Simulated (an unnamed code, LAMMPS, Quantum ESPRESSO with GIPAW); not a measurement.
# P6Ca3O18: from melt to NMR spectrum, part 3 of 3

LAMMPS, the unnamed code and Quantum ESPRESSO with GIPAW; PBEsol.

So far. Step 3 (Electric field gradients): The largest coupling is 9.0 MHz, on O21 (bridging P-O-P).

**5. Shieldings**

Level of this step: DFT, PBEsol, plane-wave PAW (pslibrary 1.0.0 recipes), scalar-relativistic, GIPAW shieldings (Quantum ESPRESSO with GIPAW).

A weak, long-wave magnetic field induces currents, and the field that they make at each nucleus is its shielding.

Contents of nmr.in:

```
&inputgipaw
  job = 'nmr'
  prefix = 'x'
  tmp_dir = './tmp/'
  restart_mode = 'from_scratch'
  verbosity = 'low'
  q_gipaw = 0.01
  spline_ps = .true.
  conv_threshold = 1.0d-12
  use_nmr_macroscopic_shape = .false.
  pawproj(1) = .true.
  pawproj(2) = .true.
  pawproj(3) = .true.
/
```

The run is started by

```bash
$ mpirun -np 4 gipaw.x -in nmr.in > nmr.out
```

Output:

```text
[banner, memory and clock lines left out]
[a note of our patched build left out]

     Parallelizing q-star over 1 images

     IMPORTANT: XC functional enforced from input :
     Exchange-correlation= PBESOL
                           (   1   4  10   8   0   0   0)
     Any further DFT definition will be discarded
     Please, verify this is what you really want

     Check: negative core charge=   -0.000004
[...]
projs nearly linearly dependent: l=0  n1,n2= 1, 2  s=  0.99168239
[...]
alpha_pv=     76.1026 eV

     spline_ps is .false., expect some extrapolation errors

     q-space interpolation up to    60.00 Rydberg

     GIPAW job: nmr
     NMR macroscopic correction: no
[...]
Computing the magnetic susceptibility     isolve=0    ethr=  0.1000E-11
     Starting from scratch
     k-point #    1 of     1      pool #  1

     End of magnetic susceptibility calculation

     f-sum rule (1st term):
          -162.0019          0.1109          0.2152
             0.1039       -162.2564          0.1537
             0.2144          0.1481       -162.0025

     f-sum rule (2nd term):
            -4.2419          0.0036          0.0087
             0.0040         -4.2184         -0.0151
             0.0092         -0.0153         -4.2354

     f-sum rule (should be  -166.4074):
          -166.2438          0.1145          0.2239
             0.1079       -166.4748          0.1386
             0.2235          0.1328       -166.2380

[... susceptibilities left out ...]
     Contributions to the NMR chemical shifts: -------------------------------

     Macroscopic shape contribution in ppm:                    0.00
             0.0000          0.0000          0.0000
             0.0000          0.0000          0.0000
             0.0000          0.0000          0.0000

     Core contribution in ppm:

     Atom  1  P   pos: (  0.572622  0.412326  0.648811)  core sigma:         907.87
     Atom  2  P   pos: (  0.633437  0.879258  0.129166)  core sigma:         907.87
     Atom  3  P   pos: (  0.985385  0.353921  0.647324)  core sigma:         907.87
     Atom  4  P   pos: (  0.059251  0.341082  0.075676)  core sigma:         907.87
     Atom  5  P   pos: (  0.663212  0.809467  0.539958)  core sigma:         907.87
     Atom  6  P   pos: (  0.064062  0.755284  0.564845)  core sigma:         907.87
     Atom  7  Ca  pos: (  0.321609  0.101679  0.390537)  core sigma:        1264.01
     Atom  8  Ca  pos: (  0.547890  0.447426  0.129095)  core sigma:        1264.01
     Atom  9  Ca  pos: (  0.137627  0.808251  0.047641)  core sigma:        1264.01
     Atom 10  O   pos: ( -0.006811  0.544293  0.533485)  core sigma:         270.50
     Atom 11  O   pos: (  0.485635  0.375753  0.461830)  core sigma:         270.50
     Atom 12  O   pos: (  0.140967  0.146807  0.103327)  core sigma:         270.50
     Atom 13  O   pos: (  0.868614  0.865637  0.593983)  core sigma:         270.50
     Atom 14  O   pos: (  0.530455  0.958941  0.585602)  core sigma:         270.50
[...]
Atom 27  O   pos: (  0.568579  0.068246  0.194990)  core sigma:         270.50

     Bare contribution in ppm:

     Atom  1  P   pos: (  0.572622  0.412326  0.648811)  bare sigma:         -38.20
[...]
Atom  2  P   pos: (  0.633437  0.879258  0.129166)  bare sigma:         -39.22
[...]
Atom  3  P   pos: (  0.985385  0.353921  0.647324)  bare sigma:         -37.55
[...]
Atom  4  P   pos: (  0.059251  0.341082  0.075676)  bare sigma:         -38.98
[...]
Atom  5  P   pos: (  0.663212  0.809467  0.539958)  bare sigma:         -38.95
[...]
Atom  6  P   pos: (  0.064062  0.755284  0.564845)  bare sigma:         -38.89
[...]
Atom  7  Ca  pos: (  0.321609  0.101679  0.390537)  bare sigma:          95.86
[...]
Atom  3  P   pos: (  0.985385  0.353921  0.647324)  Total sigma:         348.06
[...]
P       3    anisotropy:    190.20    eta:    0.1073
[...]
Atom  4  P   pos: (  0.059251  0.341082  0.075676)  Total sigma:         289.37
[...]
P       4    anisotropy:   -176.88    eta:    0.4109
[...]
Atom  5  P   pos: (  0.663212  0.809467  0.539958)  Total sigma:         323.84
[...]
P       5    anisotropy:    213.52    eta:    0.0646
[...]
Atom  6  P   pos: (  0.064062  0.755284  0.564845)  Total sigma:         313.11
[...]
P       6    anisotropy:    241.27    eta:    0.3662
[...]
Atom  7  Ca  pos: (  0.321609  0.101679  0.390537)  Total sigma:        1033.37
[...]
Ca      7    anisotropy:    -48.45    eta:    0.9228
[...]
Atom  8  Ca  pos: (  0.547890  0.447426  0.129095)  Total sigma:        1128.32
[...]
Ca      8    anisotropy:    -50.91    eta:    0.9932
[...]
Atom  9  Ca  pos: (  0.137627  0.808251  0.047641)  Total sigma:        1122.49
[...]
Ca      9    anisotropy:    -57.57    eta:    0.7120
[...]
Atom 10  O   pos: ( -0.006811  0.544293  0.533485)  Total sigma:         126.72
[...]
O      10    anisotropy:     91.40    eta:    0.2382
[...]
Atom 11  O   pos: (  0.485635  0.375753  0.461830)  Total sigma:         134.96
[...]
O      11    anisotropy:     76.77    eta:    0.3907
[...]
Atom 12  O   pos: (  0.140967  0.146807  0.103327)  Total sigma:         118.52
[...]
O      12    anisotropy:    107.11    eta:    0.4233
[...]
Atom 13  O   pos: (  0.868614  0.865637  0.593983)  Total sigma:         127.40
[...]
O      13    anisotropy:     88.06    eta:    0.3174
[...]
Atom 14  O   pos: (  0.530455  0.958941  0.585602)  Total sigma:         125.99
[...]
O      14    anisotropy:     72.78    eta:    0.2336
[...]
Atom 15  O   pos: (  0.475033  0.365671  0.824233)  Total sigma:         122.55
[...]
O      15    anisotropy:     94.24    eta:    0.1370
[...]
Atom 16  O   pos: (  0.149016  0.822111  0.386443)  Total sigma:         131.12
[...]
O      16    anisotropy:     81.35    eta:    0.4220
[...]
Atom 17  O   pos: (  0.477766  0.758845  0.049213)  Total sigma:          94.26
[...]
O      17    anisotropy:    -43.38    eta:    0.9683
[...]
Atom 18  O   pos: (  0.171636  0.766914  0.739890)  Total sigma:         125.35
[...]
O      18    anisotropy:    104.02    eta:    0.1048
[...]
Atom 19  O   pos: (  0.820425  0.864189  0.038952)  Total sigma:         121.09
[...]
O      19    anisotropy:    129.98    eta:    0.4949
[...]
Atom 20  O   pos: (  0.197011  0.489771  0.140488)  Total sigma:         111.14
[...]
O      20    anisotropy:     81.39    eta:    0.2073
[...]
Atom 21  O   pos: (  0.633462  0.627708  0.660240)  Total sigma:         124.78
[...]
O      21    anisotropy:     92.33    eta:    0.2275
[...]
Atom 22  O   pos: (  0.857837  0.369250  0.125000)  Total sigma:         116.97
[...]
O      22    anisotropy:    148.48    eta:    0.3627
[...]
Atom 23  O   pos: (  0.666014  0.743611  0.333212)  Total sigma:         102.31
[...]
O      23    anisotropy:     92.85    eta:    0.2602
[...]
Atom 24  O   pos: (  1.059011  0.391791  0.843229)  Total sigma:         129.24
[...]
O      24    anisotropy:     95.30    eta:    0.2065
[...]
Atom 25  O   pos: (  0.083392  0.204226  0.547600)  Total sigma:         125.39
[...]
O      25    anisotropy:    120.82    eta:    0.2067
[...]
Atom 26  O   pos: (  0.772045  0.307906  0.653850)  Total sigma:         136.54
[...]
O      26    anisotropy:     99.23    eta:    0.0709
[...]
Atom 27  O   pos: (  0.568579  0.068246  0.194990)  Total sigma:         104.39
[...]
O      27    anisotropy:     85.94    eta:    0.5893
[...]
```

This build of gipaw.x prints that it isn't audited and that its numbers are no references by themselves.

The f-sum rule, a check on cutoff and mesh, is missed by at most 0.17 electrons on its diagonal, or 0.006 an atom. Its off-diagonal terms don't vanish on a single k-point.

**6. NMR parameters atom by atom**

To read the numbers as a spectroscopist would, each atom is sorted by its first and second neighbours.

The shieldings hold no macroscopic shape term. Neighbours count within bond cut-offs, each next neighbour once, also across a shared edge; Qn counts bridges to any network cation, and angles are those at anions between two network cations; modifiers count anions within a fixed reach (Li 2.6, Na and Ca 3.0, Sr 3.2, Ba 3.4, K 3.45 Å to O), and bonds to H stay out of an anion's mean; (×n) marks like atoms. Qn is a tetrahedron with n bridging anions; a number in brackets is a coordination number. C_Q is for 17O and 43Ca.

| atom | surroundings | further | mean bond (Å) | bridge angle (°) | σ_iso (ppm) | span (ppm) | C_Q (MHz) | η_Q |
| --- | --- | --- | --- | --- | --- | --- | --- | --- |
| P1 | Q2 | next 2 P | 1.553 | 142 | 315.9 | 300.2 | - | - |
| P2 | Q1 | next 1 P | 1.576 | 128 | 281.9 | 215.6 | - | - |
| P3 | Q3 | next 3 P | 1.540 | 143 | 348.1 | 197.0 | - | - |
| P4 | Q1 | next 1 P | 1.566 | 150 | 289.4 | 201.1 | - | - |
| P5 | Q3 | next 3 P | 1.547 | 134 | 323.8 | 218.1 | - | - |
| P6 | Q2 | next 2 P | 1.554 | 134 | 313.1 | 270.7 | - | - |
| Ca7 | Ca[6] | - | 2.319 | - | 1033 | 63 | 4.45 | 0.27 |
| Ca8 | Ca[7] | - | 2.499 | - | 1128 | 68 | 3.00 | 0.99 |
| Ca9 | Ca[6] | - | 2.391 | - | 1122 | 71 | -2.97 | 0.44 |
| O10 | bridging P-O-P | - | 1.604 | 138 | 126.7 | - | -8.87 | 0.25 |
| O11 | non-bridging P-O | near 2 Ca | 1.504 | - | 135.0 | - | -5.63 | 0.19 |
| O12 | non-bridging P-O | near 2 Ca | 1.526 | - | 118.5 | - | -5.93 | 0.41 |
| O13 | bridging P-O-P | - | 1.601 | 131 | 127.4 | - | -8.48 | 0.45 |
| O14 | non-bridging P-O | near 1 Ca | 1.473 | - | 126.0 | - | -5.12 | 0.08 |
| O15 | non-bridging P-O | near 1 Ca | 1.480 | - | 122.5 | - | -5.18 | 0.17 |
| O16 | non-bridging P-O | near 2 Ca | 1.498 | - | 131.1 | - | -5.60 | 0.19 |
| O17 | non-bridging P-O | near 2 Ca | 1.525 | - | 94.3 | - | -5.08 | 0.28 |
| O18 | non-bridging P-O | near 1 Ca | 1.478 | - | 125.4 | - | -4.97 | 0.11 |
| O19 | non-bridging P-O | near 1 Ca | 1.495 | - | 121.1 | - | -5.38 | 0.24 |
| O20 | non-bridging P-O | near 2 Ca | 1.528 | - | 111.1 | - | -5.22 | 0.23 |
| O21 | bridging P-O-P | - | 1.594 | 143 | 124.8 | - | -8.99 | 0.23 |
| O22 | non-bridging P-O | near 1 Ca | 1.503 | - | 117.0 | - | -5.62 | 0.15 |
| O23 | bridging P-O-P | near 1 Ca | 1.667 | 128 | 102.3 | - | -7.28 | 0.61 |
| O24 | bridging P-O-P | - | 1.618 | 150 | 129.2 | - | -8.91 | 0.24 |
| O25 | non-bridging P-O | near 1 Ca | 1.471 | - | 125.4 | - | -5.11 | 0.18 |
| O26 | bridging P-O-P | - | 1.592 | 140 | 136.5 | - | -8.88 | 0.32 |
| O27 | non-bridging P-O | near 2 Ca | 1.511 | - | 104.4 | - | -5.57 | 0.30 |

Gathered by surroundings (P_Q = |C_Q| (1 + η²/3)^½):

| nucleus | surroundings | atoms | scale | mean (ppm) | range (ppm) | mean P_Q (MHz) |
| --- | --- | --- | --- | --- | --- | --- |
| 31P | Q1 | 2 | σ_iso | 285.6 | 281.9 to 289.4 | - |
| 31P | Q2 | 2 | σ_iso | 314.5 | 313.1 to 315.9 | - |
| 31P | Q3 | 2 | σ_iso | 336.0 | 323.8 to 348.1 | - |
| 17O | non-bridging P-O | 12 | σ_iso | 119.3 | 94.3 to 135.0 | 5.42 |
| 17O | bridging P-O-P | 6 | σ_iso | 124.5 | 102.3 to 136.5 | 8.75 |
| 43Ca | Ca[6] | 2 | σ_iso | 1078 | 1033 to 1122 | 3.78 |
| 43Ca | Ca[7] | 1 | σ_iso | 1128 | - | 3.45 |

**7. What the settings change**

One setting is changed on the same model to see how far the values hang on it.

Mean and r.m.s. change of σ_iso (ppm) by element against the run above.

| run | P mean | P r.m.s. | O mean | O r.m.s. | Ca mean | Ca r.m.s. |
| --- | --- | --- | --- | --- | --- | --- |
| atoms and cell as quenched, not relaxed by DFT | +27.9 | 28.9 | +11.2 | 20.0 | +10.0 | 14.4 |

**8. Results**

```
non-bridging anions per network cation : 2.00
31P in Q1                              : 2 atoms, mean σ_iso 285.6 ppm
31P in Q2                              : 2 atoms, mean σ_iso 314.5 ppm
31P in Q3                              : 2 atoms, mean σ_iso 336.0 ppm
17O, non-bridging P-O                  : 12 atoms, mean σ_iso 119.3 ppm, mean P_Q 5.42 MHz
17O, bridging P-O-P                    : 6 atoms, mean σ_iso 124.5 ppm, mean P_Q 8.75 MHz
43Ca, Ca with 6 neighbours             : 2 atoms, mean σ_iso 1078 ppm, mean P_Q 3.78 MHz
43Ca, Ca with 7 neighbours             : 1 atom, mean σ_iso 1128 ppm, mean P_Q 3.45 MHz
```

The 27 atoms fall into 7 classes of surroundings; 31P covers σ_iso 281.9 to 348.1 ppm over Q1, Q2 and Q3. The mean 31P shift (read from the shieldings) falls with the number of bridging anions, by 21 to 29 ppm per bridge from Q1 to Q3, the order on which Qn assignments rest, though with so few atoms angles weigh in as well. Non-bridging oxygens have smaller couplings than bridging ones (mean P_Q 5.4 against 8.8 MHz), as their bonds to the modifiers are more ionic. The cell shrank by 0.7 % in volume. With atoms and cell as quenched, not relaxed by DFT the shieldings of P move most, by 28.9 ppm r.m.s. A cell this small, quenched at 20 K/ps, samples local units but gives no reliable shares of them. Strain and the lack of motion tend to raise the couplings of tetrahedral and modifier sites above measured ones. The cell's shape was held, which leaves principal stresses that differ by up to 4.9 GPa. In tests on four oxide crystals this set-up gave field gradients 4 to 9 % above those of a second PAW code at oxygen, and 6 % below at Al in corundum. Semilocal functionals place the empty d states of Ca too low, which deshields neighbouring O and F too much. The response used a single k-point, (¼, ¼, ¼). In tests on three oxide cells of about 25 atoms that left errors of 1 to 3.5 ppm on Si and Al, under 1 ppm on B, Li and H and 5 to 12 ppm on O (r.m.s., against a shifted 2×2×2 mesh); other nuclei were not tested. Spans missed by up to 10 ppm on Si and Al and by tens of ppm on O, so none are given for anions.

[Banner, clock, file and message-heading lines were taken out of the pw.x and gipaw.x logs.]

[Logs are printed without paths, hosts, clocks, repeated set-up lines and the standing remarks that a program may print on its own settings, such as how far it seeks lower states.]

[Hosts, paths, dates, database ids (printed as entryN), source tags and the programs' standing remarks are cut or masked in the printed files.]

[Where a shifted k mesh is named, it is that of the shielding runs; field gradients and relaxations by the unnamed code can have run on the unshifted mesh.]

[This study's Quantum ESPRESSO runs used a patched development version (8.0dev).]
